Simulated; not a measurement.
Entries from a set of simulations; values are calculated unless marked as measured.

```cif
data_sc2ccl2
_symmetry_space_group_name_H-M 'P 1'
_symmetry_Int_Tables_number 1
_cell_length_a 3.4132
_cell_length_b 3.4132
_cell_length_c 23.7928
_cell_angle_alpha 90.000
_cell_angle_beta 90.000
_cell_angle_gamma 120.000
_cell_volume 240.05
loop_
_atom_site_label
_atom_site_type_symbol
_atom_site_fract_x
_atom_site_fract_y
_atom_site_fract_z
_atom_site_occupancy
Cl1 Cl 0.33333 0.66667 0.37827 1
Sc2 Sc 0.66667 0.33333 0.44847 1
C3 C 0.00000 0.00000 0.50000 1
Sc4 Sc 0.33333 0.66667 0.55153 1
Cl5 Cl 0.66667 0.33333 0.62173 1
_calc_subject 'Sc2CCl2 MXene monolayer in a perpendicular field'
_calc_method 'plane-wave DFT, PBE-D3(BJ), built-in PAW (set soft_1); PAW set soft_1 (and 1 further level or step)'
_calc_program 'unnamed code'
_calc_settings_of_one_run 'cutoff 420 eV, 18×18×1 k-mesh, smearing width 0.02585 eV, 1 layers, stack Sc2CCl2 MXene monolayer, PAW set soft 1'
_calc_cost '4 runs, 76 s in all on 2 threads of Intel Xeon Platinum 8559C (Emerald Rapids), shared host (the runs of this entry)'
_calc_notes 'The program’s warnings: xc potential rough in thin density. Semilocal functionals give gaps that are too small, and excitons are not included. The MXene’s terminations sit over the metal atoms of its far layer; the site over carbon or nitrogen, which some compounds prefer, was not run.'
_calc_gap_without_field '0.865 eV'
_calc_ionisation_energy_upper_face '5.95 eV'
_calc_electron_affinity_upper_face '5.09 eV'
_calc_equivalent_conductor_thickness_atoms_held '6.86 Å'
```

[Logs are printed without paths, hosts, clocks, repeated set-up lines and the standing remarks that a program may print on its own settings, such as how far it seeks lower states.]

[Hosts, paths, dates, database ids (printed as entryN), source tags and the programs' standing remarks are cut or masked in the printed files.]

[Maps of the electrostatic potential energy from the program leave out the sawtooth potential of an applied field or a dipole correction, so their vacuum need not be flat; planar profiles and work functions include it.]
